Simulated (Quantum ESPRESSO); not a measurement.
# 2H-MoSSe, 1 layer, stepped through biaxial strain, part 6 of 8

Wanted: a table for 2H-MoSSe, 1 layer against biaxial strain, and what can be fitted to it.

Quantum ESPRESSO 7.5; plane-wave DFT, PBE, GBRV ultrasoft pseudopotentials.

So far. Step 8 (Band structure, -4 %): Along this path the valence top lies at K and the conduction bottom between K and Γ.

### 9. Relaxing the ions, -3 %

Level of this step: plane-wave DFT, PBE, GBRV ultrasoft pseudopotentials (Quantum ESPRESSO 7.5).

Contents of m1.relax.in:

```
&control
  prefix = 'm1.relax'
  outdir = './out'
  pseudo_dir = './pseudo'
  nstep = 40
  forc_conv_thr = 0.0003
  calculation = 'relax'
  tstress = .true.
/
&system
  ibrav = 0
  nat = 3
  ntyp = 3
  ecutwfc = 50
  ecutrho = 250
  occupations = 'smearing'
  smearing = 'fd'
  degauss = 0.002
/
&electrons
  conv_thr = 1e-09
  mixing_beta = 0.4
  electron_maxstep = 120
  mixing_mode = 'plain'
/
&ions
/
ATOMIC_SPECIES
  Se  78.9710  se_pbe_v1.uspp.F.UPF
  Mo  95.9500  mo_pbe_v1.uspp.F.UPF
  S   32.0600  s_pbe_v1.4.uspp.F.UPF
CELL_PARAMETERS angstrom
  3.15209635487000 0.00000000000000 0.00000000000000
  -1.57604817695000 2.72979551848000 0.00000000000000
  0.00000000000000 0.00000000000000 18.39307137800000
ATOMIC_POSITIONS crystal
  Se  0.333333333300 0.666666666700 0.412568617400
  Mo  0.000000000000 0.000000000000 0.505232674400
  S   0.333333333300 0.666666666700 0.588281965000
K_POINTS automatic
  12 12 1 0 0 0
```

The run is started by

```
$ OMP_NUM_THREADS=1 mpirun -n 4 pw.x -nk 4 -in m1.relax.in > m1.relax.out
```

The log of the run:

```text
[banner, memory and clock lines left out]
Program PWSCF v.7.5 starts
[...]
Message from routine setup:
[...]
number of electrons       =        26.00
     number of Kohn-Sham states=           17
     kinetic-energy cutoff     =      50.0000  Ry
     charge density cutoff     =     250.0000  Ry
[...]
number of k points=    19  Fermi-Dirac smearing, width (Ry)=  0.0020
[...]
Dense  grid:    70981 G-vectors     FFT dimensions: (  30,  30, 180)
[...]
negative rho (up, down):  2.193E-03 0.000E+00
     Starting wfcs are   21 randomized atomic wfcs
[...]
negative rho (up, down):  2.262E-03 0.000E+00
[...]
estimated scf accuracy    <       0.24040897 Ry
[...]
negative rho (up, down):  2.214E-03 0.000E+00
[...]
estimated scf accuracy    <       0.66573347 Ry
[...]
negative rho (up, down):  2.221E-03 0.000E+00
[...]
estimated scf accuracy    <       0.02439817 Ry
[...]
negative rho (up, down):  2.238E-03 0.000E+00
[...]
estimated scf accuracy    <       0.01969900 Ry
[...]
negative rho (up, down):  2.246E-03 0.000E+00
[...]
estimated scf accuracy    <       0.00076257 Ry
[...]
negative rho (up, down):  2.246E-03 0.000E+00
[...]
estimated scf accuracy    <       0.00020532 Ry
[...]
negative rho (up, down):  2.246E-03 0.000E+00
[...]
estimated scf accuracy    <       0.00000785 Ry
[...]
negative rho (up, down):  2.247E-03 0.000E+00
[...]
estimated scf accuracy    <       0.00000393 Ry
[...]
negative rho (up, down):  2.247E-03 0.000E+00
[...]
estimated scf accuracy    <       0.00000054 Ry
[...]
negative rho (up, down):  2.247E-03 0.000E+00
[...]
estimated scf accuracy    <       0.00000004 Ry
[...]
negative rho (up, down):  2.247E-03 0.000E+00
[...]
estimated scf accuracy    <          5.9E-09 Ry
[...]
negative rho (up, down):  2.248E-03 0.000E+00
[...]
the Fermi energy is     0.8353 ev
!    total energy              =    -207.20456627 Ry
     estimated scf accuracy    <          4.1E-10 Ry
     smearing contrib. (-TS)   =      -0.00000000 Ry
     internal energy E=F+TS    =    -207.20456627 Ry
[...]
one-electron contribution =    -985.93065738 Ry
     hartree contribution      =     494.53620825 Ry
     xc contribution           =     -57.68596875 Ry
     ewald contribution        =     341.87585161 Ry
     convergence has been achieved in  12 iterations
     negative rho (up, down):  2.248E-03 0.000E+00
[...]
Total force =     0.035151     Total SCF correction =     0.000052
[...]
negative rho (up, down):  2.248E-03 0.000E+00
[...]
negative rho (up, down):  2.235E-03 0.000E+00
[...]
negative rho (up, down):  2.237E-03 0.000E+00
[...]
estimated scf accuracy    <       0.00008655 Ry
[...]
negative rho (up, down):  2.240E-03 0.000E+00
[...]
estimated scf accuracy    <       0.00022872 Ry
[...]
negative rho (up, down):  2.241E-03 0.000E+00
[...]
estimated scf accuracy    <       0.00001105 Ry
[...]
negative rho (up, down):  2.242E-03 0.000E+00
[...]
estimated scf accuracy    <       0.00001252 Ry
[...]
negative rho (up, down):  2.243E-03 0.000E+00
[...]
estimated scf accuracy    <       0.00000042 Ry
[...]
negative rho (up, down):  2.243E-03 0.000E+00
[...]
estimated scf accuracy    <       0.00000009 Ry
[...]
negative rho (up, down):  2.243E-03 0.000E+00
[...]
estimated scf accuracy    <          6.5E-09 Ry
[...]
negative rho (up, down):  2.243E-03 0.000E+00
[...]
estimated scf accuracy    <          1.5E-09 Ry
[...]
negative rho (up, down):  2.243E-03 0.000E+00
[...]
the Fermi energy is     0.8017 ev
!    total energy              =    -207.20555999 Ry
     estimated scf accuracy    <          1.9E-10 Ry
     smearing contrib. (-TS)   =      -0.00000000 Ry
     internal energy E=F+TS    =    -207.20555999 Ry
[...]
one-electron contribution =    -982.45432172 Ry
     hartree contribution      =     492.80827976 Ry
     xc contribution           =     -57.66456161 Ry
     ewald contribution        =     340.10504358 Ry
     convergence has been achieved in   9 iterations
     negative rho (up, down):  2.243E-03 0.000E+00
[...]
Total force =     0.021498     Total SCF correction =     0.000066
[...]
negative rho (up, down):  2.243E-03 0.000E+00
[...]
negative rho (up, down):  2.229E-03 0.000E+00
[...]
negative rho (up, down):  2.231E-03 0.000E+00
[...]
estimated scf accuracy    <       0.00009905 Ry
[...]
negative rho (up, down):  2.234E-03 0.000E+00
[...]
estimated scf accuracy    <       0.00026414 Ry
[...]
negative rho (up, down):  2.235E-03 0.000E+00
[...]
estimated scf accuracy    <       0.00001179 Ry
[...]
negative rho (up, down):  2.237E-03 0.000E+00
[...]
estimated scf accuracy    <       0.00001675 Ry
[...]
negative rho (up, down):  2.237E-03 0.000E+00
[...]
estimated scf accuracy    <       0.00000051 Ry
[...]
negative rho (up, down):  2.238E-03 0.000E+00
[...]
estimated scf accuracy    <       0.00000010 Ry
[...]
negative rho (up, down):  2.238E-03 0.000E+00
[...]
estimated scf accuracy    <          6.7E-09 Ry
[...]
negative rho (up, down):  2.238E-03 0.000E+00
[...]
estimated scf accuracy    <          1.5E-09 Ry
[...]
negative rho (up, down):  2.238E-03 0.000E+00
[...]
estimated scf accuracy    <          1.3E-10 Ry
[...]
negative rho (up, down):  2.238E-03 0.000E+00
[...]
the Fermi energy is     0.7647 ev
!    total energy              =    -207.20610581 Ry
     estimated scf accuracy    <          2.6E-11 Ry
     smearing contrib. (-TS)   =      -0.00000000 Ry
     internal energy E=F+TS    =    -207.20610581 Ry
[...]
one-electron contribution =    -978.69534194 Ry
     hartree contribution      =     490.93989645 Ry
     xc contribution           =     -57.64175910 Ry
     ewald contribution        =     338.19109878 Ry
     convergence has been achieved in  10 iterations
     negative rho (up, down):  2.238E-03 0.000E+00
[...]
Total force =     0.007288     Total SCF correction =     0.000030
[...]
negative rho (up, down):  2.238E-03 0.000E+00
[...]
negative rho (up, down):  2.230E-03 0.000E+00
[...]
negative rho (up, down):  2.232E-03 0.000E+00
[...]
estimated scf accuracy    <       0.00002642 Ry
[...]
negative rho (up, down):  2.233E-03 0.000E+00
[...]
estimated scf accuracy    <       0.00007259 Ry
[...]
negative rho (up, down):  2.234E-03 0.000E+00
[...]
estimated scf accuracy    <       0.00000301 Ry
[...]
negative rho (up, down):  2.235E-03 0.000E+00
[...]
estimated scf accuracy    <       0.00000455 Ry
[...]
negative rho (up, down):  2.235E-03 0.000E+00
[...]
estimated scf accuracy    <       0.00000014 Ry
[...]
negative rho (up, down):  2.235E-03 0.000E+00
[...]
estimated scf accuracy    <       0.00000002 Ry
[...]
negative rho (up, down):  2.235E-03 0.000E+00
[...]
estimated scf accuracy    <          1.3E-09 Ry
[...]
negative rho (up, down):  2.235E-03 0.000E+00
[...]
estimated scf accuracy    <          2.5E-10 Ry
[...]
negative rho (up, down):  2.235E-03 0.000E+00
[...]
the Fermi energy is     0.7456 ev
!    total energy              =    -207.20617881 Ry
     estimated scf accuracy    <          9.4E-12 Ry
     smearing contrib. (-TS)   =      -0.00000000 Ry
     internal energy E=F+TS    =    -207.20617881 Ry
[...]
one-electron contribution =    -976.76932050 Ry
     hartree contribution      =     489.98233139 Ry
     xc contribution           =     -57.63020894 Ry
     ewald contribution        =     337.21101925 Ry
     convergence has been achieved in   9 iterations
     negative rho (up, down):  2.235E-03 0.000E+00
[...]
Total force =     0.000228     Total SCF correction =     0.000008
[...]
negative rho (up, down):  2.235E-03 0.000E+00
[...]
```

Run time: 51 s. Hardware: 4 MPI ranks of Arm Neoverse V2, shared host; peak memory 0.62 GiB; 3.4 min of CPU time.

The steps of the relaxation:

| step | energy less that of the first step (eV) | largest force (eV/Å) |
| --- | --- | --- |
| 1 | 0.0000 | 0.6424 |
| 2 | -0.0135 | 0.3993 |
| 3 | -0.0209 | 0.1370 |
| 4 | -0.0219 | 0.0047 |

The atoms that moved most (Å):

| atom | dx | dy | dz | length |
| --- | --- | --- | --- | --- |
| Se1 | 0.000 | 0.000 | -0.035 | 0.035 |
| S3 | 0.000 | 0.000 | 0.034 | 0.034 |

The relaxed structure:

```
Se Mo S
1.0
     3.15210    0.00000    0.00000
    -1.57605    2.72980    0.00000
     0.00000    0.00000   18.39307
Se Mo S
1 1 1
Direct
  0.33333 0.66667 0.41066
  0.00000 0.00000 0.50528
  0.33333 0.66667 0.59014
```

The relaxation lowers the energy by 7 meV an atom.

Read from the output:

- free energy: -2819.1837 eV
- Fermi energy: 0.7456 eV

### 10. SCF with pw.x, -3 %

Contents of m1.scf.in:

```
&control
  prefix = 'm1.scf'
  outdir = './out'
  pseudo_dir = './pseudo'
  calculation = 'scf'
  tprnfor = .true.
  tefield = .true.
  dipfield = .true.
/
&system
  ibrav = 0
  nat = 3
  ntyp = 3
  ecutwfc = 40
  ecutrho = 200
  occupations = 'smearing'
  smearing = 'fd'
  degauss = 0.002
  edir = 3
  emaxpos = 0.97
  eopreg = 0.04
  eamp = 0.0
  nbnd = 17
/
&electrons
  conv_thr = 1e-09
  mixing_beta = 0.4
  electron_maxstep = 120
  mixing_mode = 'plain'
/
ATOMIC_SPECIES
  Se  78.9710  se_pbe_v1.uspp.F.UPF
  Mo  95.9500  mo_pbe_v1.uspp.F.UPF
  S   32.0600  s_pbe_v1.4.uspp.F.UPF
CELL_PARAMETERS angstrom
  3.15209635487000 0.00000000000000 0.00000000000000
  -1.57604817695000 2.72979551848000 0.00000000000000
  0.00000000000000 0.00000000000000 18.39307137800000
ATOMIC_POSITIONS crystal
  Se  0.333333333300 0.666666666700 0.410658369100
  Mo  0.000000000000 0.000000000000 0.505283375500
  S   0.333333333300 0.666666666700 0.590141512200
K_POINTS automatic
  12 12 1 0 0 0
```

The run is started by

```
$ OMP_NUM_THREADS=1 mpirun -n 4 pw.x -nk 4 -in m1.scf.in > m1.scf.out
```

The log of the run:

```text
[banner, memory and clock lines left out]
Program PWSCF v.7.5 starts
[...]
number of electrons       =        26.00
     number of Kohn-Sham states=           17
     kinetic-energy cutoff     =      40.0000  Ry
     charge density cutoff     =     200.0000  Ry
[...]
number of k points=    74  Fermi-Dirac smearing, width (Ry)=  0.0020
[...]
Dense  grid:    51187 G-vectors     FFT dimensions: (  27,  27, 160)
[...]
negative rho (up, down):  2.346E-03 0.000E+00
[...]
Starting wfcs are   21 randomized atomic wfcs
[...]
negative rho (up, down):  2.419E-03 0.000E+00
[...]
estimated scf accuracy    <       0.26333833 Ry
[...]
negative rho (up, down):  2.373E-03 0.000E+00
[...]
estimated scf accuracy    <       1.32356084 Ry
[...]
negative rho (up, down):  2.371E-03 0.000E+00
[...]
estimated scf accuracy    <       0.09951859 Ry
[...]
negative rho (up, down):  2.390E-03 0.000E+00
[...]
estimated scf accuracy    <       0.01343927 Ry
[...]
negative rho (up, down):  2.409E-03 0.000E+00
[...]
estimated scf accuracy    <       0.00077745 Ry
[...]
negative rho (up, down):  2.413E-03 0.000E+00
[...]
estimated scf accuracy    <       0.00017694 Ry
[...]
negative rho (up, down):  2.415E-03 0.000E+00
[...]
estimated scf accuracy    <       0.00000769 Ry
[...]
negative rho (up, down):  2.416E-03 0.000E+00
[...]
estimated scf accuracy    <       0.00000506 Ry
[...]
negative rho (up, down):  2.418E-03 0.000E+00
[...]
estimated scf accuracy    <       0.00000153 Ry
[...]
negative rho (up, down):  2.418E-03 0.000E+00
[...]
estimated scf accuracy    <       0.00000004 Ry
[...]
negative rho (up, down):  2.418E-03 0.000E+00
[...]
Total length         33.3676 bohr
[...]
estimated scf accuracy    <          2.8E-09 Ry
[...]
negative rho (up, down):  2.419E-03 0.000E+00
[...]
Computed dipole along edir(3) :
        Dipole               -0.0703 Ry au,         -0.1788 Debye
        Dipole field         -0.0008 Ry au,
        Potential amp.        0.0552 Ry
        Total length         33.3676 bohr
[...]
the Fermi energy is     0.7509 ev
!    total energy              =    -207.20508726 Ry
     estimated scf accuracy    <          3.7E-10 Ry
     smearing contrib. (-TS)   =      -0.00000000 Ry
     internal energy E=F+TS    =    -207.20508726 Ry
[...]
one-electron contribution =    -976.75841239 Ry
     hartree contribution      =     489.97283105 Ry
     xc contribution           =     -57.63058348 Ry
     ewald contribution        =     337.21101934 Ry
     electric field correction =       0.00005822 Ry
     convergence has been achieved in  12 iterations
     negative rho (up, down):  2.419E-03 0.000E+00
[...]
Total force =     0.000324     Total SCF correction =     0.000127
[...]
```

Wall time 30 s (4 MPI ranks); peak memory 0.43 GiB.

Read from the output:

| Property | Result |
| --- | --- |
| free energy | -2819.1688 eV |
| Fermi energy | 0.7509 eV |
| dipole along the normal | -0.03723 e·Å |
| valence top, on the run's zero | 0.1739 eV |
| conduction bottom, on the run's zero | 1.760 eV |
| gap by band count | 1.587 eV |

### 11. Ground state, -3 %

Level of this step: plane-wave DFT, PBE, PseudoDojo fully relativistic norm-conserving pseudopotentials (Quantum ESPRESSO 7.5).

Contents of m1.soc.in:

```
&control
  prefix = 'm1.soc'
  outdir = './out'
  pseudo_dir = './pseudo'
  calculation = 'scf'
  tprnfor = .true.
/
&system
  ibrav = 0
  nat = 3
  ntyp = 3
  ecutwfc = 78
  ecutrho = 312
  occupations = 'smearing'
  smearing = 'fd'
  degauss = 0.002
  noncolin = .true.
  lspinorb = .true.
  nbnd = 42
/
&electrons
  conv_thr = 1e-07
  mixing_beta = 0.4
  electron_maxstep = 120
  mixing_mode = 'plain'
/
ATOMIC_SPECIES
  Se  78.9710  Se.dojo-fr-pbe-0.4-standard.upf
  Mo  95.9500  Mo.dojo-fr-pbe-0.4-standard.upf
  S   32.0600  S.dojo-fr-pbe-0.4-standard.upf
CELL_PARAMETERS angstrom
  3.15209635487000 0.00000000000000 0.00000000000000
  -1.57604817695000 2.72979551848000 0.00000000000000
  0.00000000000000 0.00000000000000 18.39307137800000
ATOMIC_POSITIONS crystal
  Se  0.333333333300 0.666666666700 0.410658369100
  Mo  0.000000000000 0.000000000000 0.505283375500
  S   0.333333333300 0.666666666700 0.590141512200
K_POINTS automatic
  6 6 1 0 0 0
```

The run is started by

```
$ OMP_NUM_THREADS=1 mpirun -n 4 pw.x -nk 2 -in m1.soc.in > m1.soc.out
```

The log of the run:

```text
[banner, memory and clock lines left out]
Program PWSCF v.7.5 starts
[...]
Message from routine setup:
[...]
number of electrons       =        36.00
     number of Kohn-Sham states=           42
     kinetic-energy cutoff     =      78.0000  Ry
     charge density cutoff     =     312.0000  Ry
[...]
number of k points=     7  Fermi-Dirac smearing, width (Ry)=  0.0020
[...]
Dense  grid:    99363 G-vectors     FFT dimensions: (  36,  36, 200)
[...]
negative rho (up, down):  2.669E-05 0.000E+00
     Starting wfcs are   46 randomized atomic wfcs
[...]
negative rho (up, down):  5.318E-06 0.000E+00
[...]
estimated scf accuracy    <       0.33716409 Ry
[...]
negative rho (up, down):  3.634E-06 0.000E+00
[...]
estimated scf accuracy    <       0.57305297 Ry
[...]
negative rho (up, down):  1.053E-06 0.000E+00
[...]
estimated scf accuracy    <       0.01852816 Ry
[...]
negative rho (up, down):  7.003E-07 0.000E+00
[...]
estimated scf accuracy    <       0.02319126 Ry
[...]
negative rho (up, down):  7.739E-08 0.000E+00
[...]
estimated scf accuracy    <       0.00277809 Ry
[...]
estimated scf accuracy    <       0.00104266 Ry
[...]
estimated scf accuracy    <       0.00003176 Ry
[...]
estimated scf accuracy    <       0.00003273 Ry
[...]
estimated scf accuracy    <       0.00000062 Ry
[...]
estimated scf accuracy    <       0.00000146 Ry
[...]
estimated scf accuracy    <       0.00000011 Ry
[...]
the Fermi energy is     1.6066 ev
!    total energy              =    -405.21170232 Ry
     estimated scf accuracy    <       0.00000002 Ry
     smearing contrib. (-TS)   =      -0.00000000 Ry
     internal energy E=F+TS    =    -405.21170232 Ry
[...]
one-electron contribution =   -1891.89203567 Ry
     hartree contribution      =     944.63373011 Ry
     xc contribution           =     -75.50291599 Ry
     ewald contribution        =     617.54951922 Ry
     convergence has been achieved in  12 iterations
[...]
Total force =     0.002713     Total SCF correction =     0.000566
[...]
```

Wall time 48 s (4 MPI ranks); peak memory 0.84 GiB; 3.2 min of CPU time.

Numbers from this step:

```
free energy                          : -5513.1861 eV
Fermi energy                         : 1.607 eV
valence top, on the run's zero       : 0.7003 eV
conduction bottom, on the run's zero : 2.201 eV
gap by band count                    : 1.500 eV
```

(Continued in part 7 of 8.)

[Logs are printed without paths, hosts, clocks, repeated set-up lines and the standing remarks that a program may print on its own settings, such as how far it seeks lower states.]

[Hosts, paths, dates, database ids (printed as entryN), source tags and the programs' standing remarks are cut or masked in the printed files.]

[Maps of the electrostatic potential energy from the unnamed code leave out the sawtooth potential of an applied field or a dipole correction, so their vacuum need not be flat; planar profiles and work functions include it.]
